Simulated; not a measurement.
# 1T-HgBrI bilayer (like faces together) in a perpendicular field, part 3 of 3

Wanted: the out-of-plane response of the 1T-HgBrI bilayer (like faces together). A positive field points along +c.

Plane-wave DFT, PBE-D3(BJ), built-in PAW (the session's first sound run).

So far. Step 8 (Atoms held, field 0.3 V/Å): The dipole is 0.266 e·Å, 0.265 e·Å from its value without field, and the gap 1.181 eV. Step 9 (Response, atoms held): The induced dipole is that of a conductor 10.48 Å thick.

## (10) With spin-orbit coupling, k-mesh 12×12×1

This step: plane-wave DFT, PBE, fully relativistic PAW with spin-orbit coupling.

Heavy atoms split their bands by spin-orbit coupling, so this run uses fully relativistic files and two-component states.

The input, input.yaml:

```yaml
crystal:
  lattice:
    - [4.1916621002, 0.0, 0.0]
    - [-2.0958310501, 3.6300858629, 0.0]
    - [0.0, 0.0, 27.6450707582]
  atoms:
    - { symbol: I, position: [0.6666666667, 0.3333333333, 0.3255553252] }
    - { symbol: Hg, position: [0.0, 0.0, 0.3901976834] }
    - { symbol: Br, position: [0.3333333333, 0.6666666667, 0.4463143328] }
    - { symbol: I, position: [0.0, 0.0, 0.6744446748] }
    - { symbol: Hg, position: [0.3333333333, 0.6666666667, 0.6098245307] }
    - { symbol: Br, position: [0.6666666667, 0.3333333333, 0.5536278657] }
kpoints:
  mp_grid: { grid: [12, 12, 1] }
  band_path: { path: [[0, 0, 0], [0.12, 0, 0]], npoints: 24 }
hamiltonian:
  xc: pbe
  pseudopotentials: { kind: paw_fr }
magnetization:
  noncollinear: true
  spin_orbit: true
scf:
  occupations: { method: fermi_dirac, width: 0.02585 }
  convergence: { dr2_threshold: 1.0e-09 }
efield:
  axis: 3
  dipole_correction: true
  ramp_position: 0.97
  ramp_width: 0.06
  amplitude: 0
output:
  write_potential: true
  write_density: true
  volumetric_format: npy
```

The run is started by

```sh
$ dft run input.yaml --threads 4 --pin off --max-ram 12288MiB --backend cpu --events-out ev --progress --plain --runs-dir out
```

Numbers of over 12 decimals in the logs are rounded to 6 here.

Log:

```text
[...]
non-collinear run that drives no moment, with spin-orbit: no starting moment large enough to seed its density (crystal.atoms[].spin), no starting occupations that ask for one, no magnetisation constraint and no magnetic field, so the semilocal B_xc is pinned to zero
Crystal: 6 atoms, lattice volume = 420.650 Å³
Basis set: ecut = 420 eV, 8115 PW (Γ)
Bands: 106, of which v1, the nominal top of the filled ones, is band 88 counted from 1 (87 counted from 0)
Symmetry: 6 space group operations + 6 with time reversal
[...]
k-points: 19 of 144 (time reversal used)
Projection manifold: j_resolved (fully-relativistic pseudo-atomic orbitals)
[...]
SCF iter   1: F=—  HF=-48309.848792 eV  |F-HF|=—  |Δ(HF+E_count)|=         —  Δρ=1.77e-2  dr2=3.23e0  dr2_m=0.00e0 (ungated)  ethr=3.10e-3  |M|=0.00e0 ∫|m|=0.00e0 μB  |m|>n=0.0e0 m-floor=0.0e0 τ_xc=0.0e0  β_m=0.30  p=0.000 e·Å  D=7.71e-9 V/Å  ΔV_dip=-0.00 eV  dr2_dipole=1.44e-5  V_vac-E_F(+/−)=5.00/5.00 eV  ⟨swp⟩=11.7  Hψ=11084  notcnv=0  defer=61
[...]
spin=Noncollinear: Resta preconditioning applied to the charge; magnetization (m_x, m_y, m_z) channels mix plain (no charge-response kernel on spin).
SCF iter   2: F=—  HF=-48309.196754 eV  |F-HF|=—  |Δ(HF+E_count)|=   6.52e-1  Δρ=9.90e-3  dr2=7.44e-1  dr2_m=0.00e0 (ungated)  ethr=3.10e-3  |M|=0.00e0 ∫|m|=0.00e0 μB  |m|>n=0.0e0 m-floor=0.0e0 τ_xc=0.0e0  β_m=0.44  p=0.001 e·Å  D=3.50e-4 V/Å  ΔV_dip=-0.01 eV  dr2_dipole=2.76e-6  V_vac-E_F(+/−)=5.13/5.14 eV  ⟨swp⟩=3.0  Hψ=2478  notcnv=0  defer=253
[...]
SCF iter  12: F=-48309.004334 eV  HF=-48309.004334 eV  |F-HF|=1.82e-10  |Δ(HF+E_count)|=   1.52e-9  Δρ=1.68e-7  dr2=1.51e-10  dr2_m=0.00e0 (ungated)  ethr=1.14e-12  |M|=0.00e0 ∫|m|=0.00e0 μB  |m|>n=0.0e0 m-floor=0.0e0 τ_xc=0.0e0  p=0.002 e·Å  D=7.49e-4 V/Å  ΔV_dip=-0.02 eV  dr2_dipole=1.55e-11  V_vac-E_F(+/−)=5.08/5.10 eV  ⟨swp⟩=14.9  Hψ=9632  notcnv=0
SCF 1 converged in 12 iterations: F = -48309.004334 eV  dr2 = 1.51e-10
[...]
SCF converged after 12 iterations
Magnetization: |M| = 0.0000 μB,  M = (+0.0000, +0.0000, +0.0000) μB
Absolute magnetization: 0.0000 μB (∫|m|)
  site 0: m = (+0.0000, +0.0000, +0.0000) μB, |m| = 0.0000 μB  (R = 1.24 Å)
  site 1: m = (+0.0000, +0.0000, +0.0000) μB, |m| = 0.0000 μB  (R = 1.19 Å)
  site 2: m = (+0.0000, +0.0000, +0.0000) μB, |m| = 0.0000 μB  (R = 1.19 Å)
  site 3: m = (+0.0000, +0.0000, +0.0000) μB, |m| = 0.0000 μB  (R = 1.24 Å)
  site 4: m = (+0.0000, +0.0000, +0.0000) μB, |m| = 0.0000 μB  (R = 1.19 Å)
  site 5: m = (+0.0000, +0.0000, +0.0000) μB, |m| = 0.0000 μB  (R = 1.19 Å)
Free energy (F): -48309.004334 eV
[...]
Internal energy: -48309.004334 eV  (E = F + TS)
E sigma→0 (E₀):  -48309.004334 eV
Fermi energy:    0.541720 eV
Dipole field:    D = 0.000746 V/Å  (p = 0.001733 e·Å, saw-weighted, corrected)
Work function:   Φ+ = 5.0800 eV   Φ− = 5.1006 eV
[...]
--- Band table (eV; the first three rows and the last of 19) ---
  k-point 0: bands = [... 84 lower, -0.0687, -0.0687, -0.0434, -0.0434, 1.1366, 1.1366, 1.7437, 1.7437, ... 14 higher]
  k-point 1: bands = [... 84 lower, -0.2345, -0.2204, -0.2015, -0.1870, 1.3483, 1.3517, 1.8198, 1.8234, ... 14 higher]
  k-point 2: bands = [... 84 lower, -0.4413, -0.4335, -0.3814, -0.3713, 1.6992, 1.6993, 1.9038, 1.9040, ... 14 higher]
  k-point 18: bands = [... 84 lower, -0.9701, -0.9363, -0.8334, -0.8163, 1.6906, 1.6963, 1.7832, 1.7926, ... 14 higher]
```

Run time: 1.9 min. Hardware: 4 threads of Intel Xeon Platinum 8375C at 2.90GHz (Ice Lake), shared host; peak memory 3.8 GiB.

This step gave:

| Item | Value |
| --- | --- |
| gap on the k-mesh | 1.180 eV |
| dipole along the normal | 0.001733 e·Å |
| gap along the path | 1.180 eV |
| smallest direct gap along the path | 1.180 eV |
| step between the vacuum levels | -0.02061 eV |
| ionisation energy, upper face | 5.665 eV |
| electron affinity, upper face | 4.485 eV |
| ionisation energy, lower face | 5.686 eV |
| gap, the smaller of path and mesh | 1.180 eV |

Electronic bands along the path, in eV, zero at the Fermi level of the run, which the smearing sets inside the gap:

```csv
point,band 85,band 86,band 87,band 88,band 89,band 90,band 91,band 92
Γ,-0.61,-0.61,-0.59,-0.59,0.59,0.59,1.20,1.20
halfway,-0.71,-0.70,-0.68,-0.67,0.71,0.72,1.25,1.25
end,-0.88,-0.87,-0.84,-0.82,0.97,0.98,1.33,1.33
```

The gap is 1.18 eV, with the valence edge 5.67 eV and the conduction edge 4.49 eV under the upper vacuum level.

## (11) Spin splitting near the zone centre, field 0

This step: plane-wave DFT, PBE, fully relativistic PAW with spin-orbit coupling; spin splitting near the zone centre.

Levels that meet at the zone centre are followed outwards; a split that grows in proportion to k gives the Rashba parameter as ΔE/2k.

Numbers from this step:

```
largest split over 2k that stays linear in k : 0.09437 eV Å
```

Groups of levels that meet at the zone centre and whose split, tested at two k, grows in proportion to k or stays under 1 meV; groups that fail this test are left out. Spin splitting, by row:

```csv
level at the first point (eV from the Fermi level),states,split at k = 0.026 1/A (eV),split over 2k (eV Å)
-2.409,2,0.0025,0.04815
-2.134,2,0.0024,0.04622
-1.913,2,1.00e-4,0
-1.733,2,0,0
-1.257,2,0.0049,0.09437
-1.156,2,0.0045,0.08666
```

## (12) With spin-orbit coupling, k-mesh 12×12×1, field 0.2 V/Å

This step: plane-wave DFT, PBE, fully relativistic PAW with spin-orbit coupling.

The same in a field along the normal.

Changes to input.yaml since step 10:

```diff
@@ -27,5 +27,5 @@
   dipole_correction: true
-  ramp_position: 0.97
-  ramp_width: 0.06
-  amplitude: 0
+  ramp_position: 0.9671
+  ramp_width: 0.0658
+  amplitude: 0.2
 output:
```

Log:

```text
[...]
Crystal: 6 atoms, lattice volume = 420.650 Å³
Basis set: ecut = 420 eV, 8115 PW (Γ)
Bands: 106, of which v1, the nominal top of the filled ones, is band 88 counted from 1 (87 counted from 0)
Symmetry: 6 space group operations + 6 with time reversal
[...]
k-points: 19 of 144 (time reversal used)
[...]
k-point 1: bands = [... 84 lower, -0.3655, -0.3436, -0.0821, -0.0575, 1.2995, 1.3303, 1.8325, 1.8721, ... 14 higher]
  k-point 2: bands = [... 84 lower, -0.5665, -0.5262, -0.2924, -0.2454, 1.6056, 1.6769, 1.9176, 1.9981, ... 14 higher]
  k-point 18: bands = [... 84 lower, -0.9565, -0.8805, -0.7961, -0.7853, 1.5634, 1.6517, 1.8244, 1.9163, ... 14 higher]
[key lines of the parts left out:]
SCF converged after 12 iterations
Magnetization: |M| = 0.0000 μB,  M = (+0.0000, +0.0000, +0.0000) μB
Free energy (F): -48309.022373 eV
Fermi energy:    0.580938 eV
Dipole field:    D = 0.076877 V/Å  (p = 0.178714 e·Å, saw-weighted, corrected)
```

It took 2 min on 4 threads; peak memory 3.8 GiB.

Numbers from this step:

- gap on the k-mesh: 1.022 eV
- dipole along the normal: 0.1787 e·Å
- gap along the path: 1.022 eV
- smallest direct gap along the path: 1.022 eV
- gap, the smaller of path and mesh: 1.022 eV

The dipole is 0.179 e·Å, and the gap 1.022 eV.

## (13) Spin splitting near the zone centre, field 0.2 V/Å

This step: plane-wave DFT, PBE, fully relativistic PAW with spin-orbit coupling; spin splitting near the zone centre.

This step gave:

```yaml
largest_split_over_2k_that_stays_linear_in_k: 0.4911 eV Å
```

## (14) A changed input

This step: plane-wave DFT, PBE-D3(BJ), built-in PAW.

An input spoilt on purpose, to show how the run answers: it repeats the earlier run at 0.05 V/Å with crystal.lattice to [[2.21813118, -0.0, -0.0], [-1.10906559, 1.92095795, 0.0], [0.0, 0.0, 14.62913561]], and scf.max_iter set to 50.

The cell differs from the one that the last finished run ended in (a 4.192 → 2.218 Å, b 4.192 → 2.218 Å, c 27.645 → 14.629 Å).

The input, input.yaml:

```yaml
crystal:
  lattice:
    - [2.21813118, 0.0, 0.0]
    - [-1.10906559, 1.92095795, 0.0]
    - [0.0, 0.0, 14.62913561]
  atoms:
    - { symbol: I, position: [0.6666666667, 0.3333333333, 0.3255553252] }
    - { symbol: Hg, position: [0.0, 0.0, 0.3901976834] }
    - { symbol: Br, position: [0.3333333333, 0.6666666667, 0.4463143328] }
    - { symbol: I, position: [0.0, 0.0, 0.6744446748] }
    - { symbol: Hg, position: [0.3333333333, 0.6666666667, 0.6098245307] }
    - { symbol: Br, position: [0.6666666667, 0.3333333333, 0.5536278657] }
kpoints:
  mp_grid: { grid: [18, 18, 1] }
  band_path:
    path: [[0, 0, 0], [0.5, 0, 0], [0.33333333, 0.33333333, 0], [0, 0, 0]]
    npoints: 16
hamiltonian:
  xc: pbe
  dispersion: d3bj
scf:
  occupations: { method: fermi_dirac, width: 0.02585 }
  convergence: { dr2_threshold: 1.0e-10 }
  max_iter: 50
efield:
  axis: 3
  dipole_correction: true
  ramp_position: 0.97
  ramp_width: 0.06
  amplitude: 0.05
output:
  write_potential: true
  write_density: true
  volumetric_format: npy
```

Log:

```text
[...]
Crystal: 6 atoms, lattice volume = 62.334 Å³
Basis set: ecut = 420 eV, 1237 PW (Γ)
Bands: 53, of which v1, the nominal top of the filled ones, is band 44 counted from 1 (43 counted from 0)
Symmetry: 6 space group operations
[...]
k-points: 37 of 324 (time reversal used)
[...]
SCF iter   1: F=—  HF=-47712.739431 eV  |F-HF|=—  |Δ(HF+E_count)|=         —  Δρ=1.40e-1  dr2=6.64e0  ethr=3.10e-3  p=0.010 e·Å  D=2.86e-2 V/Å  ΔV_dip=-0.42 eV  dr2_dipole=2.04e-4  V_vac-E_F(+/−)=2.91/2.67 eV  ⟨swp⟩=31.1  Hψ=24289  notcnv=0  defer=3
[...]
SCF iter  22: F=-47710.641649 eV  HF=-47710.641649 eV  |F-HF|=9.46e-11  |Δ(HF+E_count)|=  2.91e-11  Δρ=4.94e-7  dr2=8.03e-11  ethr=1.00e-12  p=0.011 e·Å  D=3.19e-2 V/Å  ΔV_dip=-0.47 eV  dr2_dipole=3.57e-12  V_vac-E_F(+/−)=2.66/2.46 eV  ⟨swp⟩=8.1  Hψ=10300  notcnv=0
WARN: efield: at this solve's end the planar-averaged density reaches 1.27e-3 e/Å³ inside the ramp window [0.9016, 0.0984] (bound 1e-5 e/Å³); the window's nearer edge stands 3.32 Å from this solve's nearest atom along the axis. Its free energy, forces, stress, dipole, levels and responses can be off, and this figure does not tell by how much. The cell may have no vacuum along `efield.axis`. A short vacuum, a low `basis.ecutwfc` or `basis.ecutrho_ratio` and negative occupations (`scf.occupations.method`) can put density there. See the manual's quickstart, § The vacuum guard
SCF 1 converged in 22 iterations: F = -47710.641649 eV  dr2 = 8.03e-11
[...]
SCF converged after 22 iterations
Free energy (F): -47710.641649 eV
[...]
Internal energy: -47710.633744 eV  (E = F + TS)
E sigma→0 (E₀):  -47710.637696 eV
Entropy (-TS):   -0.007905 eV (-1.318 meV/atom)
Fermi energy:    35.127607 eV
Dipole field:    D = 0.031948 V/Å  (p = 0.011006 e·Å, saw-weighted, corrected)
Work function:   not extracted (applied field tilts the vacuum); planar V_es + V_field profile in the machine report
[...]
Vacuum region:   at the solve's end the planar-averaged density reaches 1.27e-3 e/Å³ inside the ramp window [0.9016, 0.0984] (bound 1e-5 e/Å³)
[...]
--- Band table (eV; the first three rows and the last of 37) ---
  k-point 0: bands = [... 40 lower, 33.1874, 33.1874, 34.9259, 35.4226, 37.7262, 38.5272, 38.8220, 38.8220, ... 5 higher]
  k-point 1: bands = [... 40 lower, 32.8159, 33.4383, 35.0592, 35.4666, 37.8010, 37.9761, 38.5752, 38.6140, ... 5 higher]
  k-point 2: bands = [... 40 lower, 32.2373, 34.0663, 35.2593, 35.4253, 36.9079, 37.8172, 38.0188, 38.1025, ... 5 higher]
  k-point 36: bands = [... 40 lower, 29.6332, 29.7013, 29.9295, 32.9868, 37.3663, 37.4046, 37.4768, 38.2316, ... 5 higher]
```

It took 17 s on 4 threads; peak memory 0.49 GiB; 66 s of CPU time.

```csv
quantity,this run,earlier run,difference
dipole along the normal (e·Å),0.01101,0.04573,-0.035
```

It moves by -0.0347 e·Å.

With this change the program also warns of density in the ramp of the sawtooth; these numbers are not the system's.

## (15) The same run with other settings

An input spoilt on purpose, to show how the run answers: it repeats the earlier run at 0.05 V/Å with scf.max_iter to 1.

Changes to input.yaml since step 14:

```diff
@@ -2,5 +2,5 @@
   lattice:
-    - [2.21813118, 0.0, 0.0]
-    - [-1.10906559, 1.92095795, 0.0]
-    - [0.0, 0.0, 14.62913561]
+    - [4.1916621002, 0.0, 0.0]
+    - [-2.0958310501, 3.6300858629, 0.0]
+    - [0.0, 0.0, 27.6450707582]
   atoms:
@@ -23,3 +23,3 @@
   convergence: { dr2_threshold: 1.0e-10 }
-  max_iter: 50
+  max_iter: 1
 efield:
```

Log:

```text
Engine: dft, x86_64-unknown-linux-gnu
Pseudopotentials: kind: paw
Pseudopotential: I, paw, valence charge 17, recommended cutoff 420 eV (normal), I.paw
Pseudopotential: Hg, paw, valence charge 20, recommended cutoff 420 eV (normal), Hg.paw
Pseudopotential: Br, paw, valence charge 7, recommended cutoff 420 eV (normal), Br.paw
Functional definition: PBE
  parameter kappa = 0.804
  parameter beta = 0.066725
  exchange = pbe_x(kappa = kappa, mu = beta*pi^2/3)
  correlation = pbe_c(beta = beta)
Crystal: 6 atoms, lattice volume = 420.650 Å³
Basis set: ecut = 420 eV, 8115 PW (Γ)
Bands: 53, of which v1, the nominal top of the filled ones, is band 44 counted from 1 (43 counted from 0)
Symmetry: 6 space group operations
Space group: P3m1 (ITA 156), of the structure as read, at distance tolerance 7.5e-5 Å
k-points: 37 of 324 (time reversal used)
Non-local potential: I, projectors of the file, l = 0: 2, l = 1: 2, l = 2: 2, l = 3: 2
Non-local potential: Hg, projectors of the file, l = 0: 3, l = 1: 2, l = 2: 2, l = 3: 1
Non-local potential: Br, projectors of the file, l = 0: 2, l = 1: 2, l = 2: 2
PAW form: soft (Blöchl's): semilocal exchange-correlation on the pseudo side does not see the compensation charge
PAW one-centre angular grid: I, 590 points (default); XC on 64 Gauss nodes
PAW one-centre angular grid: Hg, 590 points (default); XC on 64 Gauss nodes
PAW one-centre angular grid: Br, 110 points (default); XC on 64 Gauss nodes
Initial density: superposition of atomic densities (neutral atoms: chi_scale 0, normalization atom, screened)
Initial wavefunctions: pseudopotential atomic-orbital guess
Functional: x = pbe(κ = 0.804, μ = 0.219515), c = pbe(β = 0.066725)
SCF iter   1: F=—  HF=-48223.439833 eV  |F-HF|=—  |Δ(HF+E_count)|=         —  Δρ=1.77e-2  dr2=3.15e0  ethr=3.10e-3  p=0.050 e·Å  D=2.15e-2 V/Å  ΔV_dip=-0.59 eV  dr2_dipole=1.04e-4  V_vac-E_F(+/−)=5.47/4.79 eV  ⟨swp⟩=11.1  Hψ=24814  notcnv=0
efield: sawtooth ramp at fractional position 0.9700 (set: `efield.ramp_position`, or a place that a band, a saddle search or an elastic batch's reference lends), width 0.0600; the density the first Hamiltonian is built on has a dipole p = 0.050 e·Å; the dipole correction subtracts the counter field D = 2.15e-2 V/Å, which shifts the + side's vacuum level by -0.59 eV against the − side's; the planar-averaged density in the ramp window peaks in size at 8.6e-6 e/Å³
preconditioner: auto → Resta (q_TF=auto, 2.102 Å⁻¹)  ε∞=2.6  [insulator: Δε(μ)=1.689 eV  Ē_g=10.193 eV  σ=0.026 eV  W_gap=1.00  n_scr=84 (ndim 8)  ℏωp=13.1 eV  f_vac=0.535  D(μ)=0.00/eV (n_scr^D=0)  ε∞_Penn≈2.6  vacuum switching on, ρ_ref=7.5e-3 e/Å³]
Error: did not converge after 1 iterations: dr2 = 3.15e0 (threshold 1.00e-10), under the density mixer `msr1`, which `scf.mixing.algorithm: auto` chose by the deck's other keys (type `scf.mixing.algorithm: msr1` to keep it); raise `scf.max_iter`, which need not help a stalled SCF, or adjust the mixing (`scf.mixing`) or, under a smearing, its width (`scf.occupations.width`, in either direction: another width is another result); this SCF holds its density and magnetisation to the symmetry operations that it keeps, and cannot end on a state that breaks one of them: if the state sought breaks one, re-run with `crystal.symmetry.detect: [rest of the remark cut]
```

Run time: 9.1 s. Hardware: 4 threads; peak memory 1.1 GiB.

The run stopped without converging, so none of its numbers is a property of the system.

The program's message: “Error: did not converge after 1 iterations: dr2 = 3.15e0 (threshold 1.00e-10), under the density mixer `msr1`, which `scf.mixing.algorithm: auto` chose by the deck's other keys (type `scf.mixing.algor …”

The fault put into the input: too few SCF iterations.

## (16) Results

```
gap without field                                       : 1.45 eV
ionisation energy, upper face                           : 6.02 eV
electron affinity, upper face                           : 4.57 eV
equivalent conductor thickness, atoms held              : 10.5 Å
largest split over 2k that stays linear in k at 0 V/Å   : 0.0944 eV Å
largest split over 2k that stays linear in k at 0.2 V/Å : 0.491 eV Å
```

What this shows: The induced dipole equals that of a perfect conductor 10.48 Å thick, while the outer atoms lie 9.65 Å apart; an out-of-plane ε follows only once a thickness t is chosen, by 1 − 1/ε = 10.48 Å / t. The gap goes from 1.45 eV to 1.18 eV at 0.3 V/Å. Semilocal functionals give gaps that are too small, and excitons are not included. The field series itself is without spin-orbit coupling.

[Logs are printed without paths, hosts, clocks, repeated set-up lines and the standing remarks that a program may print on its own settings, such as how far it seeks lower states.]

[Hosts, paths, dates, database ids (printed as entryN), source tags and the programs' standing remarks are cut or masked in the printed files.]

[Maps of the electrostatic potential energy from the program leave out the sawtooth potential of an applied field or a dipole correction, so their vacuum need not be flat; planar profiles and work functions include it.]
